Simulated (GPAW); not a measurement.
**Core-hole calculation of the S K edge in ZrS (Fm-3m)**

Aim: the near-edge shape at the S K edge of ZrS (Fm-3m), and what the core hole does to it.

Calculated with GPAW 26.7.0; X-ray absorption from dipole matrix elements to empty bands, plane-wave PAW LDA.

The database entry behind the starting cell differs from later determinations by our own check (an axis about 1.9 % long against later determinations), so it need not match the best structure at ambient conditions.

## (1) The starting structure

It takes space group Fm-3m (No. 225, cubic). The conventional cell has a = 5.250 Å, b = 5.250 Å, c = 5.250 Å, α = 90.00°, β = 90.00°, γ = 90.00°. Nearest to Zr lie 6 S at 2.62 Å. Nearest to S lie 6 Zr at 2.62 Å. Farther neighbours and most contacts between anions are not listed.

## (2) Ground state of the crystal

The ground state comes first: it tells whether the system has a gap, which decides how the excited electron is treated.

Contents of scf.py:

```python
import numpy as np
from ase import Atoms
from ase.parallel import parprint, paropen
from gpaw import GPAW, PW, FermiDirac, Mixer, MixerDif, setup_paths
from gpaw.test import gen
setup_paths.insert(0, '.')
gen('S', name='nch1s', xcname='LDA', corehole=(1, 0, 0), write_xml=True)
from gpaw.mpi import world
world.barrier()

atoms = Atoms('ZrS',
    cell=[[0, 2.625, 2.625],
     [2.625, 0, 2.625],
     [2.625, 2.625, 0]],
    scaled_positions=[[0, 0, 0],
     [0.5, 0.5, 0.5]],
    pbc=True)
atoms.calc = calc = GPAW(legacy_gpaw=True, mode=PW(430), xc='LDA', setups={1: 'nch1s'},
    kpts={'size': (8, 8, 8), 'gamma': True}, occupations=FermiDirac(0.05),
    charge=0, mixer=Mixer(0.1, 5, 50), maxiter=150,
    convergence={'density': 0.0001}, txt='scf.txt')
energy = atoms.get_potential_energy() + calc.get_reference_energy()
ef = calc.get_fermi_level()
out = dict(energy=energy, fermi=ef, forces=atoms.get_forces().tolist())
parprint(f'all-electron energy {energy:.4f} eV, Fermi level {ef:.4f} eV')
ev = np.array([[calc.get_eigenvalues(k, s) for k in range(len(calc.get_ibz_k_points()))] for s in range(calc.get_number_of_spins())])
out['homo'], out['lumo'], out['counts'] = ev[ev < ef].max(), ev[ev > ef].min(), sorted(set((ev < ef).sum((0, 2)).tolist()))
out['filled'] = (ev[:, 0] < ef).sum(1).tolist()
import json
with paropen('out.json', 'w') as f:
    json.dump(out, f)
```

The run is started by

```
OMP_NUM_THREADS=1 mpirun -n 4 gpaw python scf.py
```

Numbers of over 12 decimals in the logs are rounded to 6 here.

Output:

```text
Input parameters:
  convergence: {density: 0.0001}
  kpts: {gamma: True,
         size: (8, 8, 8)}
  maxiter: 150
  mixer: {backend: pulay,
          beta: 0.1,
          method: separate,
          nmaxold: 5,
          weight: 50}
  mode: {ecut: 430.0,
         name: pw}
  occupations: {fixmagmom: False,
                name: fermi-dirac,
                width: 0.05}
  setups: {1: nch1s}

Initialize ...

[... PAW data sets ...]

Reference energy: -108611.146639  # eV

Spin-paired calculation

[... convergence settings ...]
Symmetries present (total): 48
  [... symmetry matrices ...]

512 k-points: 8 x 8 x 8 Monkhorst-Pack grid + [1/16,1/16,1/16]
29 k-points in the irreducible part of the Brillouin zone
       k-points in crystal coordinates                weights
   0:     0.00000000    0.00000000    0.00000000          1/512
   1:     0.12500000    0.12500000    0.00000000          6/512
   2:     0.12500000    0.12500000    0.12500000          8/512
   3:     0.25000000    0.12500000    0.12500000         12/512
   4:     0.25000000    0.25000000    0.00000000          6/512
   5:     0.25000000    0.25000000    0.12500000         24/512
   6:     0.25000000    0.25000000    0.25000000          8/512
   7:     0.37500000    0.25000000   -0.37500000         24/512
   8:     0.37500000    0.25000000    0.12500000         24/512
   9:     0.37500000    0.25000000    0.25000000         24/512
          ...
  28:     0.50000000    0.50000000    0.50000000          4/512

Wave functions: Plane wave expansion
  Cutoff energy: 430.000 eV
  Number of coefficients (min, max): 722, 754
  Pulay-stress correction: 0.000000 eV/Ang^3 (de/decut=0.000000)
  Using FFTW library
  Wavefunction extrapolation:
    Improved wavefunction reuse through dual PAW basis

Occupation numbers: Fermi-Dirac:
  width: 0.0500  # eV

Eigensolver
   Davidson(niter=2)

Densities:
  Coarse grid: 18*18*18 grid
  Fine grid: 36*36*36 grid
  Total Charge: 0.000000

Density mixing:
  Method: separate
  Backend: pulay
  Linear mixing parameter: 0.1
  old densities: 5
  Width of damping distribution: 1.1
  Damping of long wavelength oscillations: 50

[... Hamiltonian set-up ...]
Number of atoms: 2
Number of atomic orbitals: 17
Number of bands in calculation: 15
Number of valence electrons: 18
Bands to converge: occupied

... initialized

Initializing position-dependent things.

Density initialized from atomic densities
Creating initial wave functions:
  15 bands from LCAO basis set

               S

       Zr

Atomic positions and initial magnetic moments

Positions:
   0 Zr     0.000000    0.000000    0.000000    ( 0.0000,  0.0000,  0.0000)
   1 S      2.625000    2.625000    2.625000    ( 0.0000,  0.0000,  0.0000)

Unit cell:
           periodic     x           y           z      points  spacing
  1. axis:    yes    0.000000    2.625000    2.625000    18     0.1684
  2. axis:    yes    2.625000    0.000000    2.625000    18     0.1684
  3. axis:    yes    2.625000    2.625000    0.000000    18     0.1684

  Lengths:   3.712311   3.712311   3.712311
  Angles:   60.000000  60.000000  60.000000

Effective grid spacing dv^(1/3) = 0.1837

iter:   1   -16.010145
iter:   2   -16.036505   -0.89  -1.42
iter:   3   -15.975874   -1.52  -1.47
iter:   4   -15.973289   -2.89  -1.81
iter:   5   -15.980794c  -2.78  -1.81
iter:   6   -15.976144c  -2.56  -2.16
iter:   7   -15.976741c  -3.46  -2.73
iter:   8   -15.974848c  -3.69  -2.63
iter:   9   -15.974529c  -3.65  -3.03
iter:  10   -15.974538c  -4.78  -3.84
iter:  11   -15.974555c  -5.36  -3.83
iter:  12   -15.974546c  -6.53  -3.90
iter:  13   -15.974544c  -6.79  -4.16c
iter:  14   -15.974541c  -6.51  -4.27c
iter:  15   -15.974541c  -7.14  -5.15c
iter:  16   -15.974541c  -7.92c -4.86c

Converged after 16 iterations.

Dipole moment: (0.000000, -0.000000, 0.000000) |e|*Ang

Energy contributions relative to reference atoms: (reference = -108611.146639)

Kinetic:         +4.968752
Potential:       -5.128169
External:        +0.000000
XC:             -16.069969
Entropy (-ST):   -0.010585
Local:           +0.260136
SIC:             +0.000000
--------------------------
Free energy:    -15.979834
Extrapolated:   -15.974541

Showing only first 2 kpts
 Kpt  Band  Eigenvalues  Occupancy
  0     7      7.48984    2.00000
  0     8      9.62621    2.00000
  0     9      9.62621    2.00000
  0    10      9.62621    2.00000

  1     7      7.07110    2.00000
  1     8      9.21623    2.00000
  1     9     10.44441    1.99998
  1    10     10.56795    1.99982

Fermi level: 11.03324

No gap
No difference between direct/indirect transitions

Forces in eV/Ang:
  0 Zr    0.00000   -0.00000   -0.00000
  1 S    -0.00000    0.00000    0.00000
Scalar-relativistic atomic LDA calculation for S (Sulfur, Z=16)
Core hole in 1s state (1s occupation: 2.0)
450 radial gridpoints.
|------------------------------------------------|
|------------------------------------------------|
[... the atom generator's iteration count ...]

Energy contributions:
-------------------------
Kinetic:     +398.923399
XC:           -24.210329
Potential:   -772.509196
-------------------------
Total:       -397.796126

state      eigenvalue         ekin         rmax
-----------------------------------------------
1s^2.0 :   -88.078630   121.519046        0.063
2s^2.0 :    -7.745453    18.438857        0.389
2p^6.0 :    -5.751715    17.606302        0.325
3s^2.0 :    -0.634959     2.788351        1.406
3p^4.0 :    -0.261139     1.948270        1.598
-----------------------------------------------
(units: Bohr and Hartree)

Generating PAW setup
Kinetic energy of the core from tauc = 386.637961
Cutoffs:
rc(s)=1.840
rc(p)=1.850
rc(d)=1.700
rc(vbar)=1.720
rc(comp)=1.430
rc(nct)=1.850

Kinetic energy of the core states: 385.553617
Charge: 0.0
Core electrons: 10.0
Valence electrons: 6.0
Pseudo-core charge: 0.059824
Shape function alpha=4.890
Pseudo-electron charge 6.430847
state    eigenvalue         norm
--------------------------------
3s(2) :    -0.634959     1.191395
*s    :     0.365041
3p(4) :    -0.261139     0.997058
*p    :     0.738861
*d    :     0.000000
--------------------------------

Diagonalizing with gridspacing h=0.050

state   all-electron     PAW
-------------------------------
3s:      -0.634959    -0.635587
3p:      -0.261139    -0.261554
*d:                    0.043150
*f:                    0.074695
-------------------------------
all-electron energy -108627.1212 eV, Fermi level 11.0332 eV
```

It took 4.8 s on 4 MPI ranks of Arm Neoverse V2, shared host; peak memory 0.16 GiB; 19 s of CPU time.

The mesh shows no gap, so the system is treated as a metal and the core electron is put at the Fermi level (neutral cell).

## (3) Spectrum without a core hole, S atom 2

Without a hole the spectrum is the empty density of states of the right symmetry on the absorber, weighted by matrix elements. It needs only the small cell and serves as the baseline. The data set with a hole of occupation 0 only carries the core orbital.

The absorber has 6 Zr at 2.62 Å (octahedral, site symmetry m-3m).

Contents of xas.py:

```python
import numpy as np
from ase import Atoms
from ase.parallel import parprint, paropen
from gpaw import GPAW, PW, FermiDirac, Mixer, MixerDif, setup_paths
from gpaw.test import gen
setup_paths.insert(0, '.')
gen('S', name='nch1s', xcname='LDA', corehole=(1, 0, 0), write_xml=True)
from gpaw.mpi import world
world.barrier()

atoms = Atoms('ZrS',
    cell=[[0, 2.625, 2.625],
     [2.625, 0, 2.625],
     [2.625, 2.625, 0]],
    scaled_positions=[[0, 0, 0],
     [0.5, 0.5, 0.5]],
    pbc=True)
atoms.calc = calc = GPAW(legacy_gpaw=True, mode=PW(430), xc='LDA', setups={1: 'nch1s'},
    kpts={'size': (11, 11, 11), 'gamma': True}, occupations=FermiDirac(0.1),
    charge=0, mixer=Mixer(0.1, 5, 50), maxiter=150,
    convergence={'density': 0.0001}, txt='scf.txt')
energy = atoms.get_potential_energy() + calc.get_reference_energy()
ef = calc.get_fermi_level()
out = dict(energy=energy, fermi=ef, forces=atoms.get_forces().tolist())
parprint(f'all-electron energy {energy:.4f} eV, Fermi level {ef:.4f} eV')
ev = np.array([[calc.get_eigenvalues(k, s) for k in range(len(calc.get_ibz_k_points()))] for s in range(calc.get_number_of_spins())])
out['homo'], out['lumo'], out['counts'] = ev[ev < ef].max(), ev[ev > ef].min(), sorted(set((ev < ef).sum((0, 2)).tolist()))
out['filled'] = (ev[:, 0] < ef).sum(1).tolist()

from ase.units import Ha
from gpaw.xas import dipole_matrix_elements
nb = int(calc.get_number_of_electrons() / 2) + 30
top = nb
nscf = calc.fixed_density(kpts={'size': (10, 10, 10), 'gamma': True},
    convergence={'eigenstates': 1.0}, txt='nscf.txt')
nscf.diagonalize_full_hamiltonian(nbands=nb)
cell = atoms.cell.array
ops = [cell.T @ U.T @ np.linalg.inv(cell.T) for U in nscf.wfs.kd.symmetry.op_scc]
E = np.arange(-25, 34, 0.1)
fwhm = np.interp(E, [4, 25], [0.9, 3.5])
Y, X, zero, highest = 0, 0, 1e9, 1e9
for spin in range(nscf.get_number_of_spins()):
    wfs = nscf.wfs
    A = dipole_matrix_elements(wfs.setups[1])
    eps = np.zeros((wfs.kd.nibzkpts, nb))
    d = np.zeros((3, A.shape[1], wfs.kd.nibzkpts, nb), complex)
    for kpt in wfs.kpt_u:
        if kpt.s == spin and 1 in kpt.P_ani:
            eps[kpt.k] = kpt.eps_n * Ha
            d[:, :, kpt.k] = (kpt.weight * wfs.nspins / 2) ** 0.5 * np.inner(A, kpt.P_ani[1])
    world.sum(eps)
    world.sum(d)
    T = np.einsum('amkn,bmkn->abkn', d, d.conj()).real
    T = sum(np.einsum('ai,ijkn,bj->abkn', R, T, R) for R in ops) / len(ops)
    empty = eps > ef
    zero, highest = min(zero, eps[empty].min()), min(highest, eps[:, top - 1].min())
    lines = [(eps, T, empty)] if spin == 0 else lines + [(eps, T, empty)]
for eps, T, empty in lines:
    f = np.einsum('aakn->akn', T).reshape(3, -1)
    x = eps.ravel() - zero
    w = np.interp(x, E, fwhm) / 2.35482
    g = np.exp(-0.5 * ((E[:, None] - x) / w) ** 2) / (w * (2 * np.pi) ** 0.5)
    Y = Y + (f * empty.ravel()) @ g.T
    X = X + (f * ~empty.ravel()) @ g.T
out.update(E=E.round(2).tolist(), xas=Y.tolist(), xes=X.tolist(), zero=zero, valid=highest - zero, nk=len(eps), nb=nb)
for i in range(0, len(E), 10):
    parprint(f'{E[i]:7.2f}', *(f'{v:10.3e}' for v in Y[:, i]))
import json
with paropen('out.json', 'w') as f:
    json.dump(out, f)
```

The run is started by

```
OMP_NUM_THREADS=1 mpirun -n 4 gpaw python xas.py
```

Output:

```text
Input parameters:
  convergence: {density: 0.0001}
  kpts: {gamma: True,
         size: (11, 11, 11)}
  maxiter: 150
  mixer: {backend: pulay,
          beta: 0.1,
          method: separate,
          nmaxold: 5,
          weight: 50}
  mode: {ecut: 430.0,
         name: pw}
  occupations: {fixmagmom: False,
                name: fermi-dirac,
                width: 0.1}
  setups: {1: nch1s}

Initialize ...

[...]
*p    :     0.738861
*d    :     0.000000
--------------------------------

Diagonalizing with gridspacing h=0.050

state   all-electron     PAW
-------------------------------
3s:      -0.634959    -0.635587
3p:      -0.261139    -0.261554
*d:                    0.043150
*f:                    0.074695
-------------------------------
all-electron energy -108627.1156 eV, Fermi level 10.9782 eV
[...]
32.00  3.076e-06  3.076e-06  3.076e-06
  33.00  2.574e-06  2.574e-06  2.574e-06
[key lines of the parts left out:]
Converged after 16 iterations.
Dipole moment: (-0.000000, -0.000000, -0.000000) |e|*Ang
Free energy:    -15.994700
Fermi level: 10.97818
```

It took 24 s on 4 MPI ranks; peak memory 0.24 GiB; 95 s of CPU time.

The S K spectrum, S atom 2, no core hole (energy from the lowest empty level; intensity scaled to a mean of 1 over the first 20 eV):

```
E (eV)  intensity
  -2.0       0.00
  -1.5       0.00
  -1.0       0.00
  -0.5       0.08
   0.0       0.42
   0.5       0.74
   1.0       0.96
   1.5       1.27
   2.0       1.24
   2.5       1.06
   3.0       1.02
   3.5       0.87
   4.0       0.92
   4.5       1.07
   5.0       1.22
   5.5       1.30
   6.0       1.20
   6.5       1.39
   7.0       1.73
   7.5       1.90
   8.0       1.81
   8.5       1.66
   9.0       1.47
   9.5       1.18
  10.0       0.87
  10.5       0.70
  11.0       0.66
  11.5       0.73
  12.0       0.84
  12.5       0.91
  13.0       0.88
  13.5       0.77
  14.0       0.66
  14.5       0.60
  15.0       0.60
  15.5       0.63
  16.0       0.68
  16.5       0.75
  17.0       0.82
  17.5       0.88
  18.0       0.91
  18.5       0.88
  19.0       0.82
  19.5       0.74
  20.0       0.67
  20.5       0.62
  21.0       0.60
  21.5       0.61
  22.0       0.63
  22.5       0.65
  23.0       0.67
  23.5       0.68
  24.0       0.68
  24.5       0.68
  25.0       0.70
  25.5       0.74
  26.0       0.81
  26.5       0.92
  27.0       1.05
  27.5       1.19
  28.0       1.32
  28.5       1.41
  29.0       1.46
  29.5       1.45
  30.0       1.39
  30.5       1.29
  31.0       1.17
  31.5       1.05
  32.0       0.94
```

Main maxima below 24 eV (height): 1.7 eV (1.31), 5.4 eV (1.30), 7.5 eV (1.90), 12.6 eV (0.91) and 18.0 eV (0.91). A K edge sees empty p states; the first features are S p mixed into the empty d states of the Zr neighbours, and the broad ones above probably into the cations' higher empty bands.

The same matrix elements for filled bands give the S K emission of S atom 2 (ground-state approximation; energy from the lowest empty level, largest value 1):

```
E (eV)  emission
-24.00      0.00
-23.25      0.00
-22.50      0.00
-21.75      0.00
-21.00      0.00
-20.25      0.00
-19.50      0.00
-18.75      0.00
-18.00      0.00
-17.25      0.00
-16.50      0.00
-15.75      0.00
-15.00      0.00
-14.25      0.00
-13.50      0.00
-12.75      0.00
-12.00      0.00
-11.25      0.00
-10.50      0.00
 -9.75      0.00
 -9.00      0.00
 -8.25      0.02
 -7.50      0.19
 -6.75      0.39
 -6.00      0.80
 -5.25      0.84
 -4.50      0.36
 -3.75      0.07
 -3.00      0.01
 -2.25      0.03
 -1.50      0.04
 -0.75      0.06
  0.00      0.03
  0.75      0.00
  1.50      0.00
  2.25      0.00
  3.00      0.00
```

Emission maxima: -5.6 eV (1.00).

## (4) Supercell without a hole, the energy reference

The photon energy needs a difference of total energies, so the cell and mesh of the coming hole run are first run without a hole.

Changes to scf.py since step 2:

```diff
@@ -10,11 +10,25 @@
 
-atoms = Atoms('ZrS',
-    cell=[[0, 2.625, 2.625],
-     [2.625, 0, 2.625],
-     [2.625, 2.625, 0]],
+atoms = Atoms('Zr8S8',
+    cell=[[0, 5.25, 5.25],
+     [5.25, 0, 5.25],
+     [5.25, 5.25, 0]],
     scaled_positions=[[0, 0, 0],
-     [0.5, 0.5, 0.5]],
+     [0, 0, 0.5],
+     [0, 0.5, 0],
+     [0.5, 0, 0],
+     [0, 0.5, 0.5],
+     [0.5, 0, 0.5],
+     [0.5, 0.5, 0],
+     [0.5, 0.5, 0.5],
+     [0.25, 0.25, 0.25],
+     [0.25, 0.25, 0.75],
+     [0.25, 0.75, 0.25],
+     [0.75, 0.25, 0.25],
+     [0.25, 0.75, 0.75],
+     [0.75, 0.25, 0.75],
+     [0.75, 0.75, 0.25],
+     [0.75, 0.75, 0.75]],
     pbc=True)
-atoms.calc = calc = GPAW(legacy_gpaw=True, mode=PW(430), xc='LDA', setups={1: 'nch1s'},
-    kpts={'size': (8, 8, 8), 'gamma': True}, occupations=FermiDirac(0.05),
+atoms.calc = calc = GPAW(legacy_gpaw=True, mode=PW(430), xc='LDA', setups={8: 'nch1s'},
+    kpts={'size': (4, 4, 4), 'gamma': True}, occupations=FermiDirac(0.1),
     charge=0, mixer=Mixer(0.1, 5, 50), maxiter=150,
```

The run is started by

```
OMP_NUM_THREADS=1 mpirun -n 4 gpaw python scf.py
```

Output:

```text
Input parameters:
  convergence: {density: 0.0001}
  kpts: {gamma: True,
         size: (4, 4, 4)}
  maxiter: 150
  mixer: {backend: pulay,
          beta: 0.1,
          method: separate,
          nmaxold: 5,
          weight: 50}
  mode: {ecut: 430.0,
         name: pw}
  occupations: {fixmagmom: False,
                name: fermi-dirac,
                width: 0.1}
  setups: {8: nch1s}

Initialize ...

[...]
3s(2) :    -0.634959     1.191395
*s    :     0.365041
3p(4) :    -0.261139     0.997058
*p    :     0.738861
*d    :     0.000000
--------------------------------

Diagonalizing with gridspacing h=0.050

state   all-electron     PAW
-------------------------------
3s:      -0.634959    -0.635587
3p:      -0.261139    -0.261554
*d:                    0.043150
*f:                    0.074695
-------------------------------
all-electron energy -869016.9601 eV, Fermi level 11.0118 eV
[key lines of the parts left out:]
Converged after 18 iterations.
Dipole moment: (-0.000004, -0.000004, -0.000004) |e|*Ang
Free energy:   -127.975242
Fermi level: 11.01181
```

Elapsed: 46 s, on 4 MPI ranks; peak memory 0.34 GiB.

Reference energy: -869016.960 eV with the cores included.

[end of part 1 of 3]

[Banner, clock and machine lines of the logs are left out without a mark of their own.]

[Logs are printed without paths, hosts, clocks, repeated set-up lines and the standing remarks that a program may print on its own settings, such as how far it seeks lower states.]

[Hosts, paths, dates, database ids (printed as entryN), source tags and the programs' standing remarks are cut or masked in the printed files.]

[Lists of maxima count a maximum above −3 eV only where it reaches 4 % of the highest in the window and stands out from its surroundings by 2 % of it (1.5 % where it reaches 55 %); shoulders and weaker maxima are passed over, and of the rest the first, up to two pre-edge ones and the few strongest are named.]
